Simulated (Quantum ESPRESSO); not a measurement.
# 1T-MgBr2, 1 layer: solver and mixing choices, part 2 of 3

Wanted: time, iterations and memory of 1T-MgBr2, 1 layer by eigensolver and mixing.

Quantum ESPRESSO 7.5; plane-wave DFT, PBE, PseudoDojo norm-conserving pseudopotentials.

So far. Step 2 (Self-consistent run: david, local-TF mixing, beta 0.4 …): Inside the slab this potential holds the local part of the pseudopotentials, which can be repulsive at the nuclei; only its value in the vacuum has a meaning of its own. Step 3 (SCF with pw.x: david, plain mixing, beta 0.4, history 8): Counted from each run's own zero (the valence top), the vacuum level differs from the first run's by -3 meV.

## (4) Ground state: david, plain mixing, beta 0.7, history 8

Input file c2.in:

```
&control
  prefix = 'c2'
  outdir = './out'
  pseudo_dir = './pseudo'
  calculation = 'scf'
  tprnfor = .true.
/
&system
  ibrav = 0
  nat = 3
  ntyp = 2
  ecutwfc = 76
  ecutrho = 304
  occupations = 'smearing'
  smearing = 'fd'
  degauss = 0.004
  assume_isolated = 'esm'
  esm_bc = 'bc1'
/
&electrons
  conv_thr = 1e-07
  mixing_beta = 0.7
  electron_maxstep = 80
  mixing_mode = 'plain'
  diagonalization = 'david'
  mixing_ndim = 8
/
ATOMIC_SPECIES
  Br  79.9040  Br.dojo-sr-pbe-0.4.1-standard.upf
  Mg  24.3050  Mg.dojo-sr-pbe-0.4.1-standard.upf
CELL_PARAMETERS angstrom
  3.88000000000000 0.00000000000000 0.00000000000000
  -1.94000000000000 3.36017856668362 0.00000000000000
  0.00000000000000 0.00000000000000 19.47621236299851
ATOMIC_POSITIONS crystal
  Br  0.666666666667 0.333333333333 -0.063570172599
  Mg  0.000000000000 0.000000000000 0.000000000000
  Br  0.333333333333 0.666666666667 0.063570172599
K_POINTS automatic
  6 6 1 0 0 0
```

Launch:

```
> OMP_NUM_THREADS=1 mpirun -n 4 pw.x -nk 2 -in c2.in > c2.out
```

What it wrote:

```text
[banner, memory and clock lines left out]
Program PWSCF v.7.5 starts
[...]
Message from routine setup:
[...]
number of electrons       =        24.00
     number of Kohn-Sham states=           16
     kinetic-energy cutoff     =      76.0000  Ry
     charge density cutoff     =     304.0000  Ry
[...]
number of k points=     7  Fermi-Dirac smearing, width (Ry)=  0.0040
[...]
Dense  grid:   153439 G-vectors     FFT dimensions: (  45,  45, 216)
[...]
negative rho (up, down):  4.807E-05 0.000E+00
     Starting wfcs are   13 randomized atomic wfcs +    3 random wfcs
[...]
negative rho (up, down):  1.154E-06 0.000E+00
[...]
estimated scf accuracy    <       0.06406112 Ry
[...]
estimated scf accuracy    <       0.00684292 Ry
[...]
estimated scf accuracy    <       0.00092817 Ry
[...]
estimated scf accuracy    <       0.00006520 Ry
[...]
estimated scf accuracy    <       0.00002005 Ry
[...]
estimated scf accuracy    <       0.00000245 Ry
[...]
estimated scf accuracy    <       0.00000116 Ry
[...]
estimated scf accuracy    <       0.00000011 Ry
[...]
the Fermi energy is    -5.4892 ev
!    total energy              =    -182.02219928 Ry
     estimated scf accuracy    <          7.5E-09 Ry
     smearing contrib. (-TS)   =      -0.00000000 Ry
     internal energy E=F+TS    =    -182.02219928 Ry
[...]
one-electron contribution =     269.19653765 Ry
     hartree contribution      =    -140.34288475 Ry
     xc contribution           =     -36.83451909 Ry
     ewald contribution        =    -274.04133309 Ry
     convergence has been achieved in   9 iterations
[...]
Total force =     0.103385     Total SCF correction =     0.000004
[...]
```

The job ended after 27 s (4 MPI ranks of Arm Neoverse V1, shared host; peak memory 0.42 GiB; 1.8 min of CPU time).

This step gave:

* valence top, on the run's zero: -7.196 eV
* conduction bottom, on the run's zero: -2.200 eV
* vacuum line at the lower end of the cell, over the valence top: 7.196 eV
* vacuum line at the upper end of the cell, over the valence top: 7.196 eV

The program's own clock; routines nest. Time by routine:

```
     routine  wall time (s)  calls
       PWSCF          26.76      1
   electrons          25.51      1
     c_bands          22.55     10
     cegterg          21.47     40
       h_psi          18.99    551
        fftw          17.62   7072
    vloc_psi          17.26    551
    sum_band              2     10
    init_run           0.89      1
      calbec           0.89    567
    v_of_rho           0.85     10
h_psi:calbec           0.84    551
  add_vuspsi           0.83    551
     wfcinit           0.46      1
```

Counted from each run's own zero (the valence top), the vacuum level differs from the first run's by -1 meV.

## (5) Ground state: david, TF mixing, beta 0.4, history 8

c3.in is the input of step 4 with these lines changed:

```diff
@@ -1,3 +1,3 @@
 &control
-  prefix = 'c2'
+  prefix = 'c3'
   outdir = './out'
@@ -21,5 +21,5 @@
   conv_thr = 1e-07
-  mixing_beta = 0.7
+  mixing_beta = 0.4
   electron_maxstep = 80
-  mixing_mode = 'plain'
+  mixing_mode = 'TF'
   diagonalization = 'david'
```

Launch:

```
> OMP_NUM_THREADS=1 mpirun -n 4 pw.x -nk 2 -in c3.in > c3.out
```

What it wrote:

```text
[banner, memory and clock lines left out]
Program PWSCF v.7.5 starts
[...]
Message from routine setup:
[...]
number of electrons       =        24.00
     number of Kohn-Sham states=           16
     kinetic-energy cutoff     =      76.0000  Ry
     charge density cutoff     =     304.0000  Ry
[...]
number of k points=     7  Fermi-Dirac smearing, width (Ry)=  0.0040
[...]
Dense  grid:   153439 G-vectors     FFT dimensions: (  45,  45, 216)
[...]
negative rho (up, down):  4.807E-05 0.000E+00
     Starting wfcs are   13 randomized atomic wfcs +    3 random wfcs
[...]
negative rho (up, down):  1.869E-05 0.000E+00
[...]
estimated scf accuracy    <       0.06406112 Ry
[...]
negative rho (up, down):  1.930E-05 0.000E+00
[...]
estimated scf accuracy    <       0.03066127 Ry
[...]
negative rho (up, down):  2.123E-05 0.000E+00
[...]
estimated scf accuracy    <       0.00476546 Ry
[...]
negative rho (up, down):  5.462E-08 0.000E+00
[...]
estimated scf accuracy    <       0.00752413 Ry
[...]
estimated scf accuracy    <       0.01304498 Ry
[...]
estimated scf accuracy    <       0.00537782 Ry
[...]
estimated scf accuracy    <       0.00606850 Ry
[...]
estimated scf accuracy    <       0.00230543 Ry
[...]
estimated scf accuracy    <       0.00165384 Ry
[...]
estimated scf accuracy    <       0.00091032 Ry
[...]
estimated scf accuracy    <       0.00030866 Ry
[...]
estimated scf accuracy    <       0.00008611 Ry
[...]
estimated scf accuracy    <       0.00003578 Ry
[...]
estimated scf accuracy    <       0.00001771 Ry
[...]
estimated scf accuracy    <       0.00002429 Ry
[...]
estimated scf accuracy    <       0.00043988 Ry
[...]
estimated scf accuracy    <       0.00019377 Ry
[...]
estimated scf accuracy    <       0.00002131 Ry
[...]
negative rho (up, down):  1.004E-07 0.000E+00
[...]
estimated scf accuracy    <       0.00010192 Ry
[...]
negative rho (up, down):  8.051E-05 0.000E+00
[...]
estimated scf accuracy    <       0.00000795 Ry
[...]
negative rho (up, down):  5.304E-05 0.000E+00
[...]
estimated scf accuracy    <       0.00004489 Ry
[...]
negative rho (up, down):  2.210E-04 0.000E+00
[...]
estimated scf accuracy    <       0.00001063 Ry
[...]
negative rho (up, down):  4.953E-04 0.000E+00
[...]
estimated scf accuracy    <       0.00001546 Ry
[...]
negative rho (up, down):  7.929E-04 0.000E+00
[...]
estimated scf accuracy    <       0.00000239 Ry
[...]
negative rho (up, down):  7.969E-04 0.000E+00
[...]
estimated scf accuracy    <       0.00001176 Ry
[...]
negative rho (up, down):  7.050E-04 0.000E+00
[...]
estimated scf accuracy    <       0.00000574 Ry
[...]
negative rho (up, down):  5.533E-04 0.000E+00
[...]
estimated scf accuracy    <       0.00000047 Ry
[...]
negative rho (up, down):  5.204E-04 0.000E+00
[...]
estimated scf accuracy    <       0.00000516 Ry
[...]
negative rho (up, down):  3.034E-04 0.000E+00
[...]
estimated scf accuracy    <       0.00000097 Ry
[...]
negative rho (up, down):  1.708E-04 0.000E+00
[...]
estimated scf accuracy    <       0.00000047 Ry
[...]
the Fermi energy is    -5.4944 ev
!    total energy              =    -182.02219922 Ry
     estimated scf accuracy    <       0.00000009 Ry
     smearing contrib. (-TS)   =      -0.00000000 Ry
     internal energy E=F+TS    =    -182.02219922 Ry
[...]
one-electron contribution =     269.19958661 Ry
     hartree contribution      =    -140.34580883 Ry
     xc contribution           =     -36.83464391 Ry
     ewald contribution        =    -274.04133309 Ry
     convergence has been achieved in  31 iterations
[...]
Total force =     0.103539     Total SCF correction =     0.000737
[...]
```

Wall time 63 s (4 MPI ranks); peak memory 0.42 GiB.

Numbers from this step:

| Item | Value |
| --- | --- |
| Fermi energy | -5.494 eV |
| valence top, on the run's zero | -7.197 eV |
| conduction bottom, on the run's zero | -2.203 eV |
| gap by band count | 4.994 eV |
| vacuum line at the lower end of the cell, over the valence top | 7.197 eV |
| vacuum line at the upper end of the cell, over the valence top | 7.197 eV |

The program's own clock; routines nest. Time by routine:

```
     routine  wall time (s)  calls
       PWSCF          62.33      1
   electrons          61.19      1
     c_bands          51.83     32
     cegterg          48.81    128
       h_psi          43.06   1293
        fftw          41.09  17358
    vloc_psi          39.11   1293
    sum_band           6.04     32
    v_of_rho           2.54     32
  add_vuspsi           1.97   1293
      calbec            1.9   1309
h_psi:calbec           1.85   1293
         fft           1.19    331
    init_run           0.83      1
```

Counted from each run's own zero (the valence top), the vacuum level differs from the first run's by +0 meV.

## (6) Ground state: david, local-TF mixing, beta 0.7, history 8

c4.in is the input of step 5 with these lines changed:

```diff
@@ -1,3 +1,3 @@
 &control
-  prefix = 'c3'
+  prefix = 'c4'
   outdir = './out'
@@ -21,5 +21,5 @@
   conv_thr = 1e-07
-  mixing_beta = 0.4
+  mixing_beta = 0.7
   electron_maxstep = 80
-  mixing_mode = 'TF'
+  mixing_mode = 'local-TF'
   diagonalization = 'david'
```

Launch:

```
> OMP_NUM_THREADS=1 mpirun -n 4 pw.x -nk 2 -in c4.in > c4.out
```

What it wrote:

```text
[banner, memory and clock lines left out]
Program PWSCF v.7.5 starts
[...]
Message from routine setup:
[...]
number of electrons       =        24.00
     number of Kohn-Sham states=           16
     kinetic-energy cutoff     =      76.0000  Ry
     charge density cutoff     =     304.0000  Ry
[...]
number of k points=     7  Fermi-Dirac smearing, width (Ry)=  0.0040
[...]
Dense  grid:   153439 G-vectors     FFT dimensions: (  45,  45, 216)
[...]
negative rho (up, down):  4.807E-05 0.000E+00
     Starting wfcs are   13 randomized atomic wfcs +    3 random wfcs
[...]
estimated scf accuracy    <       0.06406112 Ry
[...]
negative rho (up, down):  4.694E-07 0.000E+00
[...]
estimated scf accuracy    <       0.02227744 Ry
[...]
estimated scf accuracy    <       0.00469009 Ry
[...]
estimated scf accuracy    <       0.00203463 Ry
[...]
estimated scf accuracy    <       0.00094541 Ry
[...]
estimated scf accuracy    <       0.00011456 Ry
[...]
estimated scf accuracy    <       0.00008843 Ry
[...]
estimated scf accuracy    <       0.00000938 Ry
[...]
estimated scf accuracy    <       0.00013206 Ry
[...]
estimated scf accuracy    <       0.00008253 Ry
[...]
estimated scf accuracy    <       0.00005133 Ry
[...]
estimated scf accuracy    <       0.00001504 Ry
[...]
estimated scf accuracy    <       0.00000066 Ry
[...]
negative rho (up, down):  1.464E-07 0.000E+00
[...]
estimated scf accuracy    <       0.00000192 Ry
[...]
negative rho (up, down):  1.715E-06 0.000E+00
[...]
estimated scf accuracy    <       0.00000042 Ry
[...]
the Fermi energy is    -5.4871 ev
!    total energy              =    -182.02219927 Ry
     estimated scf accuracy    <          2.8E-09 Ry
     smearing contrib. (-TS)   =      -0.00000000 Ry
     internal energy E=F+TS    =    -182.02219927 Ry
[...]
one-electron contribution =     269.19666785 Ry
     hartree contribution      =    -140.34295269 Ry
     xc contribution           =     -36.83458134 Ry
     ewald contribution        =    -274.04133309 Ry
     convergence has been achieved in  16 iterations
[...]
Total force =     0.103391     Total SCF correction =     0.000117
[...]
```

Elapsed: 51 s, on 4 MPI ranks; peak memory 0.47 GiB.

Read from the output:

* Fermi energy: -5.487 eV
* valence top, on the run's zero: -7.195 eV
* conduction bottom, on the run's zero: -2.200 eV
* gap by band count: 4.995 eV
* vacuum line at the lower end of the cell, over the valence top: 7.195 eV
* vacuum line at the upper end of the cell, over the valence top: 7.195 eV

The program's own clock; routines nest. Time by routine:

```
     routine  wall time (s)  calls
       PWSCF           50.5      1
   electrons          49.41      1
     c_bands          33.75     17
     cegterg          31.79     68
       h_psi          27.83    863
        fftw          26.25  10378
    vloc_psi          25.25    863
     mix_rho          10.27     17
        ffts           6.37   1728
    sum_band           3.62     17
    v_of_rho           1.46     17
  add_vuspsi           1.28    863
      calbec           1.27    879
h_psi:calbec           1.22    863
```

Counted from each run's own zero (the valence top), the vacuum level differs from the first run's by -2 meV.

## (7) SCF with pw.x: david, local-TF mixing, beta 0.2, history 8

c5.in is the input of step 6 with these lines changed:

```diff
@@ -1,3 +1,3 @@
 &control
-  prefix = 'c4'
+  prefix = 'c5'
   outdir = './out'
@@ -21,3 +21,3 @@
   conv_thr = 1e-07
-  mixing_beta = 0.7
+  mixing_beta = 0.2
   electron_maxstep = 80
```

Launch:

```
> OMP_NUM_THREADS=1 mpirun -n 4 pw.x -nk 2 -in c5.in > c5.out
```

What it wrote:

```text
[banner, memory and clock lines left out]
Program PWSCF v.7.5 starts
[...]
Message from routine setup:
[...]
number of electrons       =        24.00
     number of Kohn-Sham states=           16
     kinetic-energy cutoff     =      76.0000  Ry
     charge density cutoff     =     304.0000  Ry
[...]
number of k points=     7  Fermi-Dirac smearing, width (Ry)=  0.0040
[...]
Dense  grid:   153439 G-vectors     FFT dimensions: (  45,  45, 216)
[...]
negative rho (up, down):  4.807E-05 0.000E+00
     Starting wfcs are   13 randomized atomic wfcs +    3 random wfcs
[...]
negative rho (up, down):  5.102E-06 0.000E+00
[...]
estimated scf accuracy    <       0.06406112 Ry
[...]
negative rho (up, down):  1.732E-05 0.000E+00
[...]
estimated scf accuracy    <       0.04961950 Ry
[...]
negative rho (up, down):  5.326E-06 0.000E+00
[...]
estimated scf accuracy    <       0.00352954 Ry
[...]
negative rho (up, down):  4.858E-06 0.000E+00
[...]
estimated scf accuracy    <       0.00311149 Ry
[...]
negative rho (up, down):  1.005E-05 0.000E+00
[...]
estimated scf accuracy    <       0.00299027 Ry
[...]
estimated scf accuracy    <       0.00474736 Ry
[...]
estimated scf accuracy    <       0.00076906 Ry
[...]
estimated scf accuracy    <       0.00118654 Ry
[...]
estimated scf accuracy    <       0.00116997 Ry
[...]
estimated scf accuracy    <       0.00105764 Ry
[...]
estimated scf accuracy    <       0.00033047 Ry
[...]
estimated scf accuracy    <       0.00018718 Ry
[...]
estimated scf accuracy    <       0.00131480 Ry
[...]
estimated scf accuracy    <       0.00063767 Ry
[...]
estimated scf accuracy    <       0.00034543 Ry
[...]
estimated scf accuracy    <       0.00023349 Ry
[...]
estimated scf accuracy    <       0.00026117 Ry
[...]
estimated scf accuracy    <       0.00019425 Ry
[...]
estimated scf accuracy    <       0.00033214 Ry
[...]
estimated scf accuracy    <       0.00020591 Ry
[...]
estimated scf accuracy    <       0.00068652 Ry
[...]
negative rho (up, down):  2.861E-05 0.000E+00
[...]
estimated scf accuracy    <       0.00019489 Ry
[...]
estimated scf accuracy    <       0.00001803 Ry
[...]
estimated scf accuracy    <       0.00002197 Ry
[...]
estimated scf accuracy    <       0.00000369 Ry
[...]
estimated scf accuracy    <       0.00000129 Ry
[...]
estimated scf accuracy    <       0.00000048 Ry
[...]
estimated scf accuracy    <       0.00000019 Ry
[...]
the Fermi energy is    -5.4937 ev
!    total energy              =    -182.02219927 Ry
     estimated scf accuracy    <       0.00000004 Ry
     smearing contrib. (-TS)   =      -0.00000000 Ry
     internal energy E=F+TS    =    -182.02219927 Ry
[...]
one-electron contribution =     269.19645929 Ry
     hartree contribution      =    -140.34286032 Ry
     xc contribution           =     -36.83446516 Ry
     ewald contribution        =    -274.04133309 Ry
     convergence has been achieved in  29 iterations
[...]
Total force =     0.103304     Total SCF correction =     0.000040
[...]
```

The job ended after 68 s (4 MPI ranks; peak memory 0.47 GiB).

Numbers from this step:

| Property | Result |
| --- | --- |
| Fermi energy | -5.494 eV |
| valence top, on the run's zero | -7.198 eV |
| conduction bottom, on the run's zero | -2.204 eV |
| vacuum line at the lower end of the cell, over the valence top | 7.198 eV |
| vacuum line at the upper end of the cell, over the valence top | 7.198 eV |

The program's own clock; routines nest. Time by routine:

```
     routine  wall time (s)  calls
       PWSCF          67.59      1
   electrons          66.47      1
     c_bands          41.34     30
     cegterg          38.49    120
       h_psi          34.29    940
        fftw          33.68  13806
    vloc_psi          31.23    940
     mix_rho          16.36     30
        ffts           10.4   3030
    sum_band           5.92     30
    v_of_rho            2.4     30
      calbec           1.52    956
  add_vuspsi           1.49    940
h_psi:calbec           1.47    940
```

Counted from each run's own zero (the valence top), the vacuum level differs from the first run's by +1 meV.

## (8) Ground state: david, local-TF mixing, beta 0.4, history 4

c6.in is the input of step 7 with these lines changed:

```diff
@@ -1,3 +1,3 @@
 &control
-  prefix = 'c5'
+  prefix = 'c6'
   outdir = './out'
@@ -21,3 +21,3 @@
   conv_thr = 1e-07
-  mixing_beta = 0.2
+  mixing_beta = 0.4
   electron_maxstep = 80
@@ -25,3 +25,3 @@
   diagonalization = 'david'
-  mixing_ndim = 8
+  mixing_ndim = 4
 /
```

Launch:

```
> OMP_NUM_THREADS=1 mpirun -n 4 pw.x -nk 2 -in c6.in > c6.out
```

What it wrote:

```text
[banner, memory and clock lines left out]
Program PWSCF v.7.5 starts
[...]
Message from routine setup:
[...]
number of electrons       =        24.00
     number of Kohn-Sham states=           16
     kinetic-energy cutoff     =      76.0000  Ry
     charge density cutoff     =     304.0000  Ry
[...]
number of k points=     7  Fermi-Dirac smearing, width (Ry)=  0.0040
[...]
Dense  grid:   153439 G-vectors     FFT dimensions: (  45,  45, 216)
[...]
negative rho (up, down):  4.807E-05 0.000E+00
     Starting wfcs are   13 randomized atomic wfcs +    3 random wfcs
[...]
negative rho (up, down):  3.664E-07 0.000E+00
[...]
estimated scf accuracy    <       0.06406112 Ry
[...]
negative rho (up, down):  8.389E-06 0.000E+00
[...]
estimated scf accuracy    <       0.03740833 Ry
[...]
negative rho (up, down):  1.405E-06 0.000E+00
[...]
estimated scf accuracy    <       0.00421843 Ry
[...]
estimated scf accuracy    <       0.00281891 Ry
[...]
estimated scf accuracy    <       0.00094705 Ry
[...]
estimated scf accuracy    <       0.00080609 Ry
[...]
estimated scf accuracy    <       0.00036892 Ry
[...]
estimated scf accuracy    <       0.00003964 Ry
[...]
estimated scf accuracy    <       0.00002382 Ry
[...]
estimated scf accuracy    <       0.00001126 Ry
[...]
estimated scf accuracy    <       0.00001961 Ry
[...]
estimated scf accuracy    <       0.00001963 Ry
[...]
negative rho (up, down):  2.483E-06 0.000E+00
[...]
estimated scf accuracy    <       0.00000170 Ry
[...]
negative rho (up, down):  1.974E-06 0.000E+00
[...]
estimated scf accuracy    <       0.00000347 Ry
[...]
estimated scf accuracy    <       0.00000136 Ry
[...]
estimated scf accuracy    <       0.00000025 Ry
[...]
the Fermi energy is    -5.4892 ev
!    total energy              =    -182.02219927 Ry
     estimated scf accuracy    <       0.00000004 Ry
     smearing contrib. (-TS)   =      -0.00000000 Ry
     internal energy E=F+TS    =    -182.02219927 Ry
[...]
one-electron contribution =     269.19771519 Ry
     hartree contribution      =    -140.34407009 Ry
     xc contribution           =     -36.83451128 Ry
     ewald contribution        =    -274.04133309 Ry
     convergence has been achieved in  17 iterations
[...]
Total force =     0.103338     Total SCF correction =     0.000375
[...]
```

It took 47 s on 4 MPI ranks; peak memory 0.43 GiB.

Numbers from this step:

| Quantity | Value |
| --- | --- |
| Fermi energy | -5.489 eV |
| valence top, on the run's zero | -7.197 eV |
| conduction bottom, on the run's zero | -2.201 eV |
| gap by band count | 4.996 eV |
| vacuum line at the lower end of the cell, over the valence top | 7.197 eV |
| vacuum line at the upper end of the cell, over the valence top | 7.197 eV |

The program's own clock; routines nest. Time by routine:

```
     routine  wall time (s)  calls
       PWSCF           46.7      1
   electrons          45.55      1
     c_bands          30.33     18
     cegterg          27.98     72
       h_psi           24.8    770
        fftw          23.56   9752
    vloc_psi          22.47    770
     mix_rho           9.98     18
        ffts           6.36   1804
    sum_band           3.54     18
    v_of_rho            1.5     18
      calbec           1.16    786
  add_vuspsi           1.14    770
h_psi:calbec            1.1    770
```

Counted from each run's own zero (the valence top), the vacuum level differs from the first run's by -0 meV.

(Part 2 of 3 ends here.)

[Logs are printed without paths, hosts, clocks, repeated set-up lines and the standing remarks that a program may print on its own settings, such as how far it seeks lower states.]

[Hosts, paths, dates, database ids (printed as entryN), source tags and the programs' standing remarks are cut or masked in the printed files.]

[Maps of the electrostatic potential energy from the unnamed code leave out the sawtooth potential of an applied field or a dipole correction, so their vacuum need not be flat; planar profiles and work functions include it.]
